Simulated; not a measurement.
# Amorphous ZrO2: valence band and core levels, part 4 of 7

Aim: make a small model of amorphous ZrO2 and see how disorder spreads its core levels and valence spectrum.

DFT, LDA, plane-wave PAW, default files, scalar-relativistic.

So far. Step 4 (Dynamics at 1925 K): Beyond half the shortest lattice vector, 3.9 Å, g(r) counts periodic images.

### 5. Dynamics at 300 K

A short run with the thermostat set to 300 K, starting from rest and too brief to equilibrate, lets it settle further; the cutoff and mesh are cut down, since only a plausible structure is wanted.

input.yaml reads:

```yaml
crystal:
  lattice:
    - [7.7870889383, 0.0, 0.0]
    - [0.0, 7.7870889383, 0.0]
    - [0.0, 0.0, 7.7870889383]
  atoms:
    - { symbol: Zr, position: [0.6049252308, 0.6429295795, 0.7538317405] }
    - { symbol: Zr, position: [0.4421560937, -0.0835053075, 0.5136410313] }
    - { symbol: Zr, position: [0.3846861724, 0.9439208934, 0.9324031186] }
    - { symbol: Zr, position: [0.8429605207, 0.9203253574, -0.0198417323] }
    - { symbol: Zr, position: [0.3865856855, 0.3312127554, 0.1234803934] }
    - { symbol: Zr, position: [0.1529464247, 0.2679167012, 0.5110340063] }
    - { symbol: Zr, position: [0.7059181481, 0.2386837007, 0.7713544812] }
    - { symbol: Zr, position: [1.0606465279, 0.6082127348, 0.8056281292] }
    - { symbol: Zr, position: [0.7427949528, 0.1384556722, 0.3878134287] }
    - { symbol: Zr, position: [0.9912109281, 0.2834316972, 0.0564955596] }
    - { symbol: Zr, position: [0.6172314901, 0.6490307742, 0.2397801244] }
    - { symbol: Zr, position: [0.063438169, 0.6597286289, 0.2831054871] }
    - { symbol: O, position: [0.0706093549, 0.7929936488, 1.0204003521] }
    - { symbol: O, position: [0.8813707499, 0.7792947729, 0.772207993] }
    - { symbol: O, position: [0.1142992213, 0.4924226151, 0.5833554218] }
    - { symbol: O, position: [0.598929461, 0.0944537183, 0.9575433527] }
    - { symbol: O, position: [0.3281229406, 0.0914247068, 0.6680689576] }
    - { symbol: O, position: [0.5438120368, 0.402960623, 0.9441905569] }
    - { symbol: O, position: [0.581848947, 0.4122708938, 0.638264644] }
    - { symbol: O, position: [0.4925437732, 0.1546610829, 0.304587967] }
    - { symbol: O, position: [0.4654457618, -0.1692407313, 0.2353299169] }
    - { symbol: O, position: [0.7924316708, 0.4267304896, 0.2031661057] }
    - { symbol: O, position: [0.1378038077, 0.4934165426, 0.0257638256] }
    - { symbol: O, position: [-0.0384626926, 0.1034746387, 0.8555934462] }
    - { symbol: O, position: [0.6553095075, 0.0055706947, 0.6027501348] }
    - { symbol: O, position: [-0.0948762742, 0.2478061367, 0.5600130438] }
    - { symbol: O, position: [0.1617169922, 0.8117583186, 0.4326821156] }
    - { symbol: O, position: [0.8835675481, 0.4034385767, 0.8435021809] }
    - { symbol: O, position: [0.8691382167, 0.0758072988, 1.1855691328] }
    - { symbol: O, position: [0.4049467921, 0.508954244, 0.3119992679] }
    - { symbol: O, position: [0.2595744875, 0.1428990129, 0.0011331762] }
    - { symbol: O, position: [0.1305854664, 0.3187879997, 0.2674997075] }
    - { symbol: O, position: [0.6107777159, 0.7664491371, -0.045059826] }
    - { symbol: O, position: [0.6063030079, 0.723932, 0.5153080758] }
    - { symbol: O, position: [0.3711986599, 0.7426721075, 0.7593364339] }
    - { symbol: O, position: [0.8566050483, 0.7729338127, 0.2846531118] }
kpoints:
  mp_grid: { grid: [1, 1, 1] }
scf:
  occupations: { method: fermi_dirac, width: 0.1 }
  n_extra_bands: 24
hamiltonian:
  xc: lda
  pseudopotentials: { kind: paw }
output:
  forces: true
basis:
  ecutwfc: 320
md:
  timestep: 1.5
  n_steps: 80
  ensemble: nvt_langevin
  temperature: 300
  seed: 1
```

Run with:

```sh
> dft run input.yaml --threads 8 --pin off --max-ram 40960MiB --backend cuda --events-out ev --progress --plain --runs-dir out
```

Numbers of over 12 decimals in the logs are rounded to 6 here.

Log:

```text
[...]
Crystal: 36 atoms, lattice volume = 472.199 Å³
Basis set: ecut = 320 eV, 6187 PW (Γ)
Bands: 168, of which v1, the nominal top of the filled ones, is band 144 counted from 1 (143 counted from 0)
Symmetry: 1 space group operations
k-points: 1
[...]
SCF iter   1: F=—  HF=-62296.784839 eV  |F-HF|=—  |Δ(HF+E_count)|=         —  Δρ=2.48e-2  dr2=2.13e0  ethr=1.77e-3  ⟨swp⟩=5.0  Hψ=642  notcnv=0
[...]
SCF iter   2: F=—  HF=-62296.338970 eV  |F-HF|=—  |Δ(HF+E_count)|=   4.46e-1  Δρ=8.69e-3  dr2=2.77e-1  ethr=7.40e-4  ⟨swp⟩=2.0  Hψ=313  notcnv=0  defer=1
[...]
SCF iter  11: F=-62296.286934 eV  HF=-62296.286934 eV  |F-HF|=2.21e-8  |Δ(HF+E_count)|=   2.99e-8  Δρ=2.61e-6  dr2=3.16e-8  ethr=1.25e-11  ⟨swp⟩=4.0  Hψ=523  notcnv=0
SCF 1 converged in 11 iterations: F = -62296.286934 eV  dr2 = 3.16e-8
[...]
md step     0: t =     0.00 fs  T =     0.0 K  F+E_penalty+E_count = -62296.28693437 eV  E_kin = 0.000000 eV  (11 SCF iters)
[...]
SCF 2 converged in 7 iterations: F = -62296.388253 eV  dr2 = 4.51e-9
md step     1: t =     1.50 fs  T =    29.5 K  F+E_penalty+E_count = -62296.38825344 eV  E_kin = 0.137184 eV  (7 SCF iters)
[...]
SCF 3 converged in 8 iterations: F = -62296.676398 eV  dr2 = 1.22e-8
[...]
md step     4: t =     6.00 fs  T =   310.0 K  F+E_penalty+E_count = -62297.65393111 eV  E_kin = 1.442506 eV  (9 SCF iters)
[... from here on, the SCF cycles and remarks between the steps are left out ...]
md step     9: t =    13.50 fs  T =   815.9 K  F+E_penalty+E_count = -62300.06959553 eV  E_kin = 3.796782 eV  (6 SCF iters)
md step    14: t =    21.00 fs  T =   809.7 K  F+E_penalty+E_count = -62300.70492511 eV  E_kin = 3.768050 eV  (6 SCF iters)
md step    19: t =    28.50 fs  T =   678.5 K  F+E_penalty+E_count = -62300.69230893 eV  E_kin = 3.157465 eV  (6 SCF iters)
md step    24: t =    36.00 fs  T =   650.3 K  F+E_penalty+E_count = -62300.93777038 eV  E_kin = 3.025871 eV  (6 SCF iters)
md step    29: t =    43.50 fs  T =   715.1 K  F+E_penalty+E_count = -62301.35689396 eV  E_kin = 3.327528 eV  (6 SCF iters)
md step    34: t =    51.00 fs  T =   782.7 K  F+E_penalty+E_count = -62301.96526515 eV  E_kin = 3.642339 eV  (6 SCF iters)
md step    38: t =    57.00 fs  T =   881.6 K  F+E_penalty+E_count = -62302.31013238 eV  E_kin = 4.102617 eV  (6 SCF iters)
md step    39: t =    58.50 fs  T =   838.1 K  F+E_penalty+E_count = -62302.28933761 eV  E_kin = 3.899886 eV  (5 SCF iters)
md step    40: t =    60.00 fs  T =   822.4 K  F+E_penalty+E_count = -62302.22666053 eV  E_kin = 3.827031 eV  (9 SCF iters)
md step    41: t =    61.50 fs  T =   789.3 K  F+E_penalty+E_count = -62302.13411377 eV  E_kin = 3.673103 eV  (6 SCF iters)
md step    42: t =    63.00 fs  T =   762.4 K  F+E_penalty+E_count = -62302.02944579 eV  E_kin = 3.547646 eV  (6 SCF iters)
md step    43: t =    64.50 fs  T =   751.3 K  F+E_penalty+E_count = -62301.92952674 eV  E_kin = 3.496176 eV  (6 SCF iters)
md step    44: t =    66.00 fs  T =   718.9 K  F+E_penalty+E_count = -62301.85737485 eV  E_kin = 3.345314 eV  (6 SCF iters)
md step    45: t =    67.50 fs  T =   703.0 K  F+E_penalty+E_count = -62301.82998719 eV  E_kin = 3.271514 eV  (6 SCF iters)
md step    46: t =    69.00 fs  T =   698.7 K  F+E_penalty+E_count = -62301.84577438 eV  E_kin = 3.251303 eV  (6 SCF iters)
md step    47: t =    70.50 fs  T =   702.4 K  F+E_penalty+E_count = -62301.89613326 eV  E_kin = 3.268694 eV  (6 SCF iters)
md step    48: t =    72.00 fs  T =   727.0 K  F+E_penalty+E_count = -62301.97666812 eV  E_kin = 3.383047 eV  (6 SCF iters)
md step    49: t =    73.50 fs  T =   744.2 K  F+E_penalty+E_count = -62302.09080663 eV  E_kin = 3.462846 eV  (6 SCF iters)
md step    50: t =    75.00 fs  T =   754.7 K  F+E_penalty+E_count = -62302.22451739 eV  E_kin = 3.511758 eV  (9 SCF iters)
md step    51: t =    76.50 fs  T =   763.9 K  F+E_penalty+E_count = -62302.35971848 eV  E_kin = 3.554627 eV  (6 SCF iters)
md step    52: t =    78.00 fs  T =   781.0 K  F+E_penalty+E_count = -62302.48355326 eV  E_kin = 3.634230 eV  (6 SCF iters)
md step    53: t =    79.50 fs  T =   757.4 K  F+E_penalty+E_count = -62302.58284361 eV  E_kin = 3.524521 eV  (6 SCF iters)
md step    54: t =    81.00 fs  T =   760.6 K  F+E_penalty+E_count = -62302.65510064 eV  E_kin = 3.539229 eV  (5 SCF iters)
md step    55: t =    82.50 fs  T =   762.2 K  F+E_penalty+E_count = -62302.71331436 eV  E_kin = 3.546866 eV  (6 SCF iters)
md step    56: t =    84.00 fs  T =   769.9 K  F+E_penalty+E_count = -62302.75516834 eV  E_kin = 3.582701 eV  (6 SCF iters)
md step    57: t =    85.50 fs  T =   746.7 K  F+E_penalty+E_count = -62302.77742581 eV  E_kin = 3.474674 eV  (6 SCF iters)
md step    58: t =    87.00 fs  T =   708.6 K  F+E_penalty+E_count = -62302.78412224 eV  E_kin = 3.297259 eV  (6 SCF iters)
md step    59: t =    88.50 fs  T =   680.7 K  F+E_penalty+E_count = -62302.78771935 eV  E_kin = 3.167384 eV  (6 SCF iters)
[...]
SCF iter   9: F=-62302.801028 eV  HF=-62302.801028 eV  |F-HF|=3.27e-10  |Δ(HF+E_count)|=   9.03e-9  Δρ=7.32e-7  dr2=3.08e-9  ethr=1.25e-11  ⟨swp⟩=4.0  Hψ=438  notcnv=0
SCF 61 converged in 9 iterations: F = -62302.801028 eV  dr2 = 3.08e-9
md step    60: t =    90.00 fs  T =   670.4 K  F+E_penalty+E_count = -62302.80102758 eV  E_kin = 3.119771 eV  (9 SCF iters)
[...]
SCF iter   1: F=—  HF=-62302.832054 eV  |F-HF|=—  |Δ(HF+E_count)|=         —  Δρ=1.68e-4  dr2=9.74e-5  ethr=4.73e-7  ⟨swp⟩=3.0  Hψ=435  notcnv=0  defer=7
[...]
SCF iter   2: F=—  HF=-62302.832019 eV  |F-HF|=—  |Δ(HF+E_count)|=   3.50e-5  Δρ=8.21e-5  dr2=1.86e-5  ethr=3.38e-8  ⟨swp⟩=2.0  Hψ=239  notcnv=0  defer=7
[...]
SCF iter   5: F=—  HF=-62302.832618 eV
```

Wall time 12 s (1 × NVIDIA GB200 with 8 threads of Arm Neoverse V2, shared host); peak memory 1 GiB.

Rows from the run:

```
time (fs)  T (K)  potential (meV/atom)
      0.0      0                   0.0
      9.0    563                 -69.4
     15.0    852                -112.3
     24.0    755                -122.1
     33.0    661                -125.8
     39.0    672                -133.6
     48.0    733                -150.1
     57.0    882                -167.3
     63.0    762                -159.5
     72.0    727                -158.0
     81.0    761                -176.9
     87.0    709                -180.5
     96.0    702                -188.5
    105.0    724                -204.1
    111.0    724                -210.6
    120.0    795                -225.5
```

Mean square displacement at the end: Zr 0.14 Å², O 0.21 Å².

Positions (Å) and forces (eV/Å) at 120.0 fs:

```xyz
36
Lattice="7.787 0.000 0.000 0.000 7.787 0.000 0.000 0.000 7.787" Properties=species:S:1:pos:R:3:forces:R:3 pbc="T T T"
Zr    4.696    4.800    5.862   -0.418   -0.342   -0.002
Zr    3.195   -0.480    3.692    0.044    1.112    0.051
Zr    2.864    7.100    7.666    0.737    0.893   -0.079
Zr    6.506    6.846    0.132   -0.068    1.623    0.739
Zr    2.974    2.354    0.766    1.175   -0.303   -1.080
Zr    1.226    2.040    4.240   -0.855    2.131   -1.332
Zr    5.502    1.675    5.957   -1.107    1.274    0.930
Zr    8.377    4.824    6.291    0.820   -0.321    0.998
Zr    5.728    1.810    3.067   -0.986   -1.554   -1.810
Zr    7.570    2.178    0.520    0.586    0.480    1.669
Zr    4.678    4.984    2.075    1.945    0.149    0.641
Zr    0.867    5.080    1.937    0.660   -0.364    0.193
O     0.837    6.385    7.896   -1.057   -1.151    0.619
O     6.635    5.853    6.090   -0.547    0.006    0.145
O     1.386    3.930    4.780   -0.353   -0.221   -0.245
O     4.451    0.749    7.598   -0.663   -0.764   -0.771
O     2.220    0.738    5.120    1.394   -2.012   -0.190
O     3.859    3.097    6.671    1.050    0.180    0.251
O     5.280    3.286    4.396   -0.361    0.539    1.285
O     3.653    1.302    2.422   -0.250   -0.061    0.865
O     3.371   -1.199    1.719    0.334    0.450    0.822
O     5.899    3.174    1.632   -0.712    0.487   -0.496
O     1.189    3.758    0.182    0.877    0.275   -0.341
O    -0.802    0.862    6.994   -0.090   -1.931   -0.902
O     4.878    0.472    4.552   -0.098    0.251    0.260
O    -0.591    1.497    4.381   -0.656    0.056    1.139
O     1.417    6.454    3.120   -0.428   -0.329    0.673
O     6.957    3.364    6.799   -1.574   -0.078   -1.581
O     6.700    0.653    9.473   -0.174   -0.668   -0.377
O     3.073    4.058    1.781   -1.231   -0.505    0.452
O     1.687    0.993    0.194   -0.166    0.764    0.306
O     0.881    2.628    2.329    0.424    0.639   -0.321
O     4.732    5.613    0.058    0.960    0.525   -0.957
O     4.453    5.751    4.011   -0.481   -0.532   -0.418
O     2.720    5.800    6.208    0.697   -0.619   -1.004
O     6.723    5.605    1.770    0.572   -0.080   -0.134
```

The pair distribution g(r) has structure finer than the step of the table below, so its rows give means over 0.2 Å, whole bins alone (the curve runs from 0.0341 to 5.42 Å). Peaks (Å: height): O–O 2.69: 2.31, 3.10: 2.12, 3.44: 1.19, 3.78: 1.14, 3.99: 1.16, 4.60: 0.939; O–Zr 2.08: 6.32, 4.53: 2.13; Zr–Zr 3.24: 3.38, 3.51: 3.65, 3.65: 2.45, 3.92: 2.25, 4.26: 1.16, 4.60: 1.09, 4.87: 1.01.

From the last frames. Table of pair distribution g(r) by r; means over each step:

```
r (Å)     O–O   O–Zr  Zr–Zr
  1.6       0      0      0
  1.8       0  0.475      0
  2.0       0   5.06      0
  2.2  0.0468   3.82      0
  2.4   0.701  0.976      0
  2.6    2.12  0.296      0
  2.8    1.81  0.219  0.107
  3.0    1.73  0.234  0.351
  3.2    1.30  0.302   2.37
  3.4    1.03  0.181   2.03
  3.6   0.940  0.686   2.13
  3.8   0.976  0.976   1.54
  4.0   0.941   1.01   1.42
  4.2   0.801   1.40  0.980
  4.4   0.622   1.72  0.577
  4.6   0.742   1.78  0.765
  4.8   0.844   1.17  0.763
  5.0   0.891   1.03  0.427
  5.2    1.07  0.758  0.554
```

Beyond half the shortest lattice vector, 3.9 Å, g(r) counts periodic images.

This step gave:

```
free energy       : -62304.4067 eV
Fermi energy      : 9.948 eV
gap by band count : 3.164 eV
```

(Part 4 of 7 ends here.)

[Logs are printed without paths, hosts, clocks, repeated set-up lines and the standing remarks that a program may print on its own settings, such as how far it seeks lower states.]

[Hosts, paths, dates, database ids (printed as entryN), source tags and the programs' standing remarks are cut or masked in the printed files.]

[Maps of the electrostatic potential energy from the program leave out the sawtooth potential of an applied field or a dipole correction, so their vacuum need not be flat; work functions include it.]
